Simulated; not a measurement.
**CH2 on Al(110), hollow start, 2x2 cell: photoemission fingerprints**

Aim: how the adsorbate changes the work function, the valence spectrum and the core levels in CH2 on Al(110), hollow start, 2x2 cell.

Calculated with an electronic-structure code; DFT, PBE, plane-wave PAW, default files, scalar-relativistic.

This is a report of a sequence of runs, with most program output left out.

## Step 1: The starting structure

The cell holds 5 atoms: 5 Al. Its edges and angles: a = 4.040 Å, b = 2.857 Å, c = 20.713 Å, α = 90.0°, β = 90.0°, γ = 90.0°. It derives from Al. Vacuum lies along c.

## Step 2: The clean face

The clean face is the reference for what the added atoms change.

Contents of input.yaml:

```yaml
crystal:
  lattice:
    - [4.04, 0.0, 0.0]
    - [0.0, 2.856711396, 0.0]
    - [0.0, 0.0, 20.713422792]
  atoms:
    - { symbol: Al, position: [0.0, 0.0, 0.637915951] }
    - { symbol: Al, position: [0.5, 0.5, 0.568957975] }
    - { symbol: Al, position: [0.0, 0.0, 0.5] }
    - { symbol: Al, position: [0.5, 0.5, 0.431042025] }
    - { symbol: Al, position: [0.0, 0.0, 0.362084049] }
kpoints:
  mp_grid: { grid: [10, 14, 1] }
scf:
  occupations: { method: fermi_dirac, width: 0.05 }
  n_extra_bands: 12
hamiltonian:
  xc: pbe
  pseudopotentials: { kind: paw }
output:
  forces: true
  write_potential: true
  volumetric_format: []
  dos:
    projected: true
    de: 0.05
    e_range: [-30, 12]
    method: { smearing: { sigma: 0.1, scheme: gaussian } }
efield:
  axis: 3
  dipole_correction: true
relax:
  f_tol: 0.03
  max_steps: 50
  constraints: [{ sites: [2, 3, 4] }]
```

Started as:

```console
dft run input.yaml --threads 4 --pin off --max-ram 12288MiB --backend cpu --events-out ev --progress --plain --runs-dir out
```

Run time: 7.2 s. Hardware: 4 threads of AMD EPYC 9R14 (Zen 4), shared host; peak memory 0.65 GiB; 27 s of CPU time.

Relaxation path:

| step | energy less that of the first step (eV) | largest force component (eV/Å) |
| --- | --- | --- |
| 1 | 0.0000 | 0.2312 |
| 2 | -0.0078 | 0.0722 |
| 3 | -0.0094 | 0.0092 |

Forces are held to the 4 operations that the run works with; a distortion that breaks them can't arise in this run.

The atoms that moved most (Å):

| atom | dx | dy | dz | length |
| --- | --- | --- | --- | --- |
| Al1 | 0.000 | 0.000 | -0.080 | 0.080 |
| Al2 | 0.000 | 0.000 | -0.008 | 0.008 |

Final coordinates:

```xyz
5
Lattice="4.0400 0.0000 0.0000 0.0000 2.8567 0.0000 0.0000 0.0000 20.7134" Properties=species:S:1:pos:R:3
Al    0.0000    0.0000   13.1337
Al    2.0200    1.4284   11.7776
Al    0.0000    0.0000   10.3567
Al    2.0200    1.4284    8.9284
Al    0.0000    0.0000    7.5000
```

This step gave:

| Item | Value |
| --- | --- |
| free energy | -2686.1293 eV |
| energy at zero smearing | -2686.1239 eV |
| smearing term TS | 0.01087 eV |
| Fermi energy | 0.2541 eV |
| symmetry operations | 4 |
| zero of energy | Fermi level |
| share of occupied states in no projected shell | 0.0158 of the occupied states in the window |
| DOS at the Fermi level | 1.192 states/eV/cell |
| work function, upper face | 3.951 eV |
| work function, lower face | 3.938 eV |

The DOS has structure finer than the step of the table below, so its rows give means over 0.5 eV, whole bins alone (the curve runs from -12.4 to 5.72 eV). Peaks (eV: height): total -3.17: 2.92, -1.77: 2.68, 0.53: 3.32, 1.12: 3.38, 2.12: 3.90, 4.53: 4.38, 5.33: 5.05; Al 3p 0.53: 2.26, 1.12: 2.27, 2.02: 2.81, 3.02: 2.24, 3.42: 2.22, 4.03: 2.32, 4.53: 2.33; Al 3s -4.88: 0.975, -4.17: 0.858, -3.48: 0.871, -3.17: 0.919, 0.23: 0.877, 0.53: 0.883, 1.12: 0.917.

DOS against E, zero at the Fermi level; means over each step; values in states/eV/cell:

| E (eV) | total | Al 3p | Al 3s |
| --- | --- | --- | --- |
| -11.5 | 0 | 0 | 0 |
| -11.0 | 0.00819 | 0.00157 | 0.00660 |
| -10.5 | 0.390 | 0.121 | 0.269 |
| -10.0 | 0.514 | 0.244 | 0.269 |
| -9.5 | 0.430 | 0.240 | 0.189 |
| -9.0 | 0.751 | 0.439 | 0.310 |
| -8.5 | 0.990 | 0.581 | 0.406 |
| -8.0 | 0.945 | 0.574 | 0.368 |
| -7.5 | 1.10 | 0.695 | 0.400 |
| -7.0 | 0.945 | 0.613 | 0.329 |
| -6.5 | 1.00 | 0.641 | 0.357 |
| -6.0 | 1.64 | 1.02 | 0.615 |
| -5.5 | 1.49 | 0.896 | 0.585 |
| -5.0 | 1.60 | 0.968 | 0.620 |
| -4.5 | 1.48 | 0.868 | 0.599 |
| -4.0 | 1.45 | 0.907 | 0.523 |
| -3.5 | 1.75 | 1.11 | 0.609 |
| -3.0 | 2.20 | 1.53 | 0.630 |
| -2.5 | 2.03 | 1.50 | 0.489 |
| -2.0 | 2.29 | 1.75 | 0.503 |
| -1.5 | 2.05 | 1.47 | 0.531 |
| -1.0 | 1.90 | 1.27 | 0.566 |
| -0.5 | 2.37 | 1.66 | 0.614 |
| 0.0 | 1.83 | 1.15 | 0.590 |
| 0.5 | 3.04 | 2.05 | 0.831 |
| 1.0 | 2.79 | 1.87 | 0.763 |
| 1.5 | 2.21 | 1.57 | 0.487 |
| 2.0 | 3.09 | 2.19 | 0.600 |
| 2.5 | 2.43 | 1.61 | 0.542 |
| 3.0 | 2.96 | 1.94 | 0.574 |
| 3.5 | 3.31 | 2.01 | 0.603 |
| 4.0 | 3.69 | 2.05 | 0.570 |
| 4.5 | 3.90 | 1.97 | 0.560 |
| 5.0 | 4.41 | 1.94 | 0.454 |

The planar mean, electrostatic potential oscillates, so the rows of the table below give means over windows of 0.5 Å about each position, cut where the curve ends. Its maxima inside the range that stand out by 2 % of the span (Å: eV): 8.92: -4.24, 10.36: -4.28, 11.80: -4.38. Its minima: 8.20: -5.26, 9.64: -5.28, 11.08: -5.35, 12.51: -5.78.

From the Fermi level. Table of planar mean, electrostatic potential by z; means over each step:

| z (Å) | planar mean, electrostatic potential (eV) |
| --- | --- |
| 0.0 | 3.94 |
| 0.5 | 3.94 |
| 1.0 | 3.94 |
| 1.5 | 3.94 |
| 2.0 | 3.94 |
| 2.5 | 3.94 |
| 3.0 | 3.94 |
| 3.5 | 3.94 |
| 4.0 | 3.93 |
| 4.5 | 3.91 |
| 5.0 | 3.86 |
| 5.5 | 3.67 |
| 6.0 | 3.02 |
| 6.5 | 1.09 |
| 7.0 | -2.34 |
| 7.5 | -3.79 |
| 8.0 | -4.88 |
| 8.5 | -4.82 |
| 9.0 | -4.36 |
| 9.5 | -5.04 |
| 10.0 | -4.74 |
| 10.5 | -4.46 |
| 11.0 | -5.16 |
| 11.5 | -4.66 |
| 12.0 | -4.77 |
| 12.5 | -5.55 |
| 13.0 | -4.29 |
| 13.5 | -2.93 |
| 14.0 | 0.140 |
| 14.5 | 2.72 |
| 15.0 | 3.57 |
| 15.5 | 3.84 |
| 16.0 | 3.92 |
| 16.5 | 3.94 |
| 17.0 | 3.95 |
| 17.5 | 3.95 |
| 18.0 | 3.95 |
| 18.5 | 3.95 |
| 19.0 | 3.95 |
| 19.5 | 3.95 |
| 20.0 | 3.95 |
| 20.5 | 3.95 |

Recipe: projected DOS times atomic cross section and asymmetry factor (linear light, 54.7° from the polarisation), occupied states only, Fermi edge at 300 K, a Lorentzian width of 0.1 eV growing by 0 eV per eV of binding energy, and a resolution of 0.1 eV. Each atom is damped by exp[−depth/(λ cos θ)], θ = 75° from the normal, λ from the universal curve. Curves are cut 10 eV under the photon energy, above any shell that the free atom's threshold puts out of reach, or at the lower edge of the window: 11.2 eV at 21.2 eV, 12.4 eV at 150 eV, 12.4 eV at 1486.7 eV, 12.4 eV at 5414.7 eV and 12.4 eV at 9251.7 eV. Matrix elements of the solid and inelastic losses aren't modelled, nor non-dipole terms, which matter above 3 keV.

How the area divides among the shells (%):

| shell | 21.2 eV | 150 eV | 1486.7 eV | 5414.7 eV | 9251.7 eV |
| --- | --- | --- | --- | --- | --- |
| Al 3s | 53.7 | 45.3 | 81.9 | 93.8 | 96.1 |
| Al 3p | 46.3 | 54.7 | 18.1 | 6.2 | 3.9 |

The DOS is smeared over a finite mesh, so a small value at the Fermi level depends on both. At the Fermi level the DOS is 1.19 states/eV a cell, and on the broadened curves Al 3p holds 66 % of the total there.

## Step 3: Relaxation

System of this step: Al20H2C. The cell holds 23 atoms: 2 H, 1 C and 20 Al. Cell: a = 8.080 Å, b = 5.713 Å, c = 22.483 Å, α = 90.0°, β = 90.0°, γ = 90.0°. It derives from Al. How the cell was made: adsorbate; added: CH2; site: hollow; coverage 0.25 monolayer; cell: 2x2; on one face. Regions: ad, 3 atoms (2 H and 1 C); L1, 4 atoms (4 Al); L2, 4 atoms (4 Al); L3, 4 atoms (4 Al); rest, 8 atoms (8 Al). Vacuum lies along c.

The cut or typed positions aren't at rest, and spectra shift with geometry, so the relaxation comes first. 12 atoms are held to stand for the bulk. A dipole correction cancels the field between unlike faces.

Contents of input.yaml:

```yaml
crystal:
  lattice:
    - [8.08, 0.0, 0.0]
    - [0.0, 5.713422792, 0.0]
    - [0.0, 0.0, 22.483422792]
  atoms:
    - { symbol: H, position: [0.362135516, 0.25, 0.666420897] }
    - { symbol: H, position: [0.138974024, 0.25, 0.666420897] }
    - { symbol: C, position: [0.250568525, 0.25, 0.638845025] }
    - { symbol: Al, position: [0.0, 0.0, 0.587696229] }
    - { symbol: Al, position: [0.5, 0.0, 0.587696229] }
    - { symbol: Al, position: [0.0, 0.5, 0.587696229] }
    - { symbol: Al, position: [0.5, 0.5, 0.587696229] }
    - { symbol: Al, position: [0.25, 0.25, 0.524166947] }
    - { symbol: Al, position: [0.75, 0.25, 0.524166947] }
    - { symbol: Al, position: [0.25, 0.75, 0.524166947] }
    - { symbol: Al, position: [0.75, 0.75, 0.524166947] }
    - { symbol: Al, position: [0.0, 0.0, 0.460637666] }
    - { symbol: Al, position: [0.5, 0.0, 0.460637666] }
    - { symbol: Al, position: [0.0, 0.5, 0.460637666] }
    - { symbol: Al, position: [0.5, 0.5, 0.460637666] }
    - { symbol: Al, position: [0.25, 0.25, 0.397108384] }
    - { symbol: Al, position: [0.75, 0.25, 0.397108384] }
    - { symbol: Al, position: [0.25, 0.75, 0.397108384] }
    - { symbol: Al, position: [0.75, 0.75, 0.397108384] }
    - { symbol: Al, position: [0.0, 0.0, 0.333579103] }
    - { symbol: Al, position: [0.5, 0.0, 0.333579103] }
    - { symbol: Al, position: [0.0, 0.5, 0.333579103] }
    - { symbol: Al, position: [0.5, 0.5, 0.333579103] }
kpoints:
  mp_grid: { grid: [4, 6, 1] }
scf:
  occupations: { method: fermi_dirac, width: 0.05 }
  n_extra_bands: 17
hamiltonian:
  xc: pbe
  pseudopotentials: { kind: paw }
output:
  forces: true
  write_potential: true
  volumetric_format: []
efield:
  axis: 3
  dipole_correction: true
relax:
  f_tol: 0.03
  max_steps: 45
  constraints: [{ sites: [11, 12, 13, 14, 15, 16, 17, 18, 19, 20, 21, 22] }]
```

Run time: 2.1 min. Hardware: 4 threads; peak memory 1.7 GiB; 8 min of CPU time.

Step by step:

| step | energy less that of the first step (eV) | largest force component (eV/Å) |
| --- | --- | --- |
| 1 | 0.0000 | 1.8680 |
| 2 | -0.3778 | 0.9641 |
| 3 | -0.4527 | 0.5043 |
| 4 | -0.5001 | 0.4615 |
| 5 | -0.6875 | 1.1913 |
| 6 | -1.0169 | 1.4841 |
| 7 | -1.3640 | 1.2852 |
| 8 | -1.6992 | 0.6047 |
| 9 | -1.9457 | 0.6508 |
| 10 | -2.2078 | 0.7729 |
| 11 | -2.3912 | 0.9111 |
| 12 | -2.4910 | 0.3964 |
| 13 | -2.5412 | 0.2986 |
| 14 | -2.5748 | 0.1522 |
| 15 | -2.5947 | 0.0910 |
| 16 | -2.6019 | 0.1214 |
| 17 | -2.5999 | 0.1550 |
| 18 | -2.6029 | 0.0323 |
| 19 | -2.6033 | 0.0180 |

Relaxation step 17 was tried and not accepted.

Forces are held to the 2 operations that the run works with; a distortion that breaks them can't arise in this run.

The atoms that moved most (Å):

| atom | dx | dy | dz | length |
| --- | --- | --- | --- | --- |
| H2 | 2.018 | 0.000 | 0.113 | 2.021 |
| H1 | 2.018 | 0.000 | 0.110 | 2.021 |
| C3 | 2.017 | 0.000 | 0.097 | 2.019 |
| Al4 | 0.000 | 0.007 | -0.102 | 0.102 |
| Al6 | 0.000 | -0.007 | -0.102 | 0.102 |
| Al7 | -0.001 | 0.084 | -0.042 | 0.094 |
| Al5 | -0.001 | -0.084 | -0.042 | 0.094 |
| Al8 | -0.014 | 0.000 | -0.067 | 0.069 |

This step gave:

| Property | Result |
| --- | --- |
| free energy | -11027.6313 eV |
| energy at zero smearing | -11027.5942 eV |
| smearing term TS | 0.07409 eV |
| Fermi energy | 0.09248 eV |
| symmetry operations | 2 |
| work function, upper face | 3.838 eV |
| work function, lower face | 3.923 eV |

The relaxation ends 113 meV an atom lower, with a largest force component of 0.018 eV/Å on the free atoms. For the work function, upper face, step 2 gave 3.95 eV; this run, with 23 atoms, gives 3.84 eV (-3 %).

## Step 4: Bands by layer

The main run: bands along the zone's path, each state's share in the top and middle regions, the DOS and the planar potential. The cell holds 4 small cells, so the bands are unfolded.

Contents of input.yaml:

```yaml
crystal:
  lattice:
    - [8.08, 0.0, 0.0]
    - [0.0, 5.713422792, 0.0]
    - [0.0, 0.0, 22.483422792]
  atoms:
    - { symbol: H, position: [0.6118921745, 0.25, 0.6713213743] }
    - { symbol: H, position: [0.3887476325, 0.25, 0.67146856] }
    - { symbol: C, position: [0.5001743946, 0.25, 0.6431785028] }
    - { symbol: Al, position: [-4.50991e-05, 0.0012217112, 0.5831553353] }
    - { symbol: Al, position: [0.4998842626, -0.0146292319, 0.5858133219] }
    - { symbol: Al, position: [-4.50991e-05, 0.4987782888, 0.5831553353] }
    - { symbol: Al, position: [0.4998842626, 0.5146292319, 0.5858133219] }
    - { symbol: Al, position: [0.2482668426, 0.25, 0.5211702915] }
    - { symbol: Al, position: [0.751689319, 0.25, 0.5211792798] }
    - { symbol: Al, position: [0.2503017007, 0.75, 0.5261423007] }
    - { symbol: Al, position: [0.7496184058, 0.75, 0.5261803641] }
    - { symbol: Al, position: [0.0, 0.0, 0.460637666] }
    - { symbol: Al, position: [0.5, 0.0, 0.460637666] }
    - { symbol: Al, position: [0.0, 0.5, 0.460637666] }
    - { symbol: Al, position: [0.5, 0.5, 0.460637666] }
    - { symbol: Al, position: [0.25, 0.25, 0.397108384] }
    - { symbol: Al, position: [0.75, 0.25, 0.397108384] }
    - { symbol: Al, position: [0.25, 0.75, 0.397108384] }
    - { symbol: Al, position: [0.75, 0.75, 0.397108384] }
    - { symbol: Al, position: [0.0, 0.0, 0.333579103] }
    - { symbol: Al, position: [0.5, 0.0, 0.333579103] }
    - { symbol: Al, position: [0.0, 0.5, 0.333579103] }
    - { symbol: Al, position: [0.5, 0.5, 0.333579103] }
kpoints:
  mp_grid: { grid: [6, 8, 1] }
scf:
  occupations: { method: fermi_dirac, width: 0.05 }
  n_extra_bands: 27
hamiltonian:
  xc: pbe
  pseudopotentials: { kind: paw }
output:
  forces: true
  write_potential: true
  volumetric_format: []
  efg: { contact_densities: true }
  dos:
    projected:
      site_lists:
        adsorbate: [0, 1, 2]
        layer_1: [3, 4, 5, 6]
        layer_2: [7, 8, 9, 10]
        layer_3: [11, 12, 13, 14]
        other_layers: [15, 16, 17, 18, 19, 20, 21, 22]
    de: 0.05
    e_range: [-30, 12]
    method: { smearing: { sigma: 0.15, scheme: gaussian } }
  eigenstates:
    kpoints:
      - [0.0, 0.0, 0.0]
      - [-0.125, 0.0, 0.0]
      - [-0.25, 0.0, 0.0]
      - [-0.375, 0.0, 0.0]
      - [0.5, 0.0, 0.0]
      - [0.375, 0.0, 0.0]
      # [... 9 more points ...]
      - [0.0, -0.2, 0.0]
      - [0.0, -0.1, 0.0]
    e_range: [-8.0, 4.0]
    unfold:
      supercell_matrix: [[2, 0, 0], [0, 2, 0], [0, 0, 1]]
      layers:
        axis: 3
        edges: [0.15567, 0.444067, 0.444167, 0.555896, 0.555996, 0.849376]
efield:
  axis: 3
  dipole_correction: true
```

Run time: 51 s. Hardware: 4 threads; peak memory 2.5 GiB.

Numbers from this step:

| Quantity | Value |
| --- | --- |
| free energy | -11027.5738 eV |
| energy at zero smearing | -11027.5349 eV |
| smearing term TS | 0.07768 eV |
| Fermi energy | 0.03242 eV |
| share of occupied states in no projected shell | 0.0148 of the occupied states in the window |
| DOS at the Fermi level | 9.468 states/eV/cell |
| work function, upper face | 3.898 eV |
| work function, lower face | 3.963 eV |

A(k,E), total over k along the path and E. Zero: Fermi level.

Ten even steps from '0' (0.04 eV⁻¹) to '9' (4.64 eV⁻¹), each cell a mean:
```
2331243223422232618521100123231323222
2112532121213533226412211111421231112
0000113222344232192442322112434240000
0000252233352331725243363212213210000
0001111411123117224523224323124521000
2232004122223454132444322462141432112
2322222111101641422161321332314112332
1000110211146232310014343103323000011
0000002366653223120014344214451100000
0000121333211431012222534452241000000
0000201000013222000001332313332111110
2223102022331031112222152252512211112
0132231211101101211111227437210132110
2200122212121003121100124745211012222
1000213111100000221112233373211200011
1001110000000002303334311461221022101
2222020000000020013321015315122100122
0132300000002200050011351001413221000
1211322111221000213455310000331322211
2103001222100001103310000000042133322
3120000000000011020000000000004301223
0330000000000110100000000000000340000
```
Columns: k along the path (Å⁻¹) from 0 to 3.75 (not evenly spaced); rows upwards: E (eV) from -7.7 to 3.7.

A(k,E), top over k along the path and E. Zero: Fermi level.

Ten even steps from '_' (0.01 eV⁻¹) to '@' (0.81 eV⁻¹), each cell a mean:
```
==****::++%%##==++####**++======**::%%++--::::....--++**==**::==--==++--==
--::::==**##++==**==++--++%%++==--::**++::====::..::::--##==----::::::----
____..__..::++====++++####--==::::%%--++**--++==--------##**++----......__
..____..--++==--****++++--==++..##----::==++++@@++--::==--::--::..__..__..
__..__--::....##::::::--==::::%%------==--==----##==::==::--++==::::....__
----++--....==::----------++++++..--==++++**++--==##@@::::++::++==--::----
--==------==--::::::::..::**--..==------==::==::::++++====::::....--====--
::........::........::==**::--::--::____::----++--....++==::--______..::::
__________..--==******==::::::--..::__....----++**--::++**++::::....______
....____..--..==--::::....::--......::::::::====**####--::==::........__..
______..--__....____....::--::==..........::--::::--::==--====--..::::..__
------++....::__..::::::::..++--::::++====--::--..::++--==::====::::::::--
..::++====++::::....::....==..::==--::==========++++==**==::..--==--::::..
====......------------==--__..----++--::....::--++##**++====--..::--======
::....__::::--::::::::..__..__..++++..::::::==****====**--::::==......::::
::....::::....________....__..++--..++++**##**--::--++..==--::..====::..::
====----..::................==....::++++==::....==--::==::==--::..::--====
..::**++--::..........::==++::....**......::--==::....::----++----::::::..
==++++++####**======****++--::::++--====++++==----::----==--==%%**========
++--..--::::--======--::..__..--::..::::..................==::::++**++++++
==::..______________________..::__..________________________::..__..--====
__::--____________________::::________________________________::::________
```
Columns: k along the path (Å⁻¹) from 0 to 3.75 (not evenly spaced); rows upwards: E (eV) from -7.7 to 3.7.

(Continued in part 2 of 3.)

[Logs are printed without paths, hosts, clocks, repeated set-up lines and the standing remarks that a program may print on its own settings, such as how far it seeks lower states.]

[Hosts, paths, dates, database ids (printed as entryN), source tags and the programs' standing remarks are cut or masked in the printed files.]

[Maps of the electrostatic potential energy from the program leave out the sawtooth potential of an applied field or a dipole correction, so their vacuum need not be flat; work functions include it.]
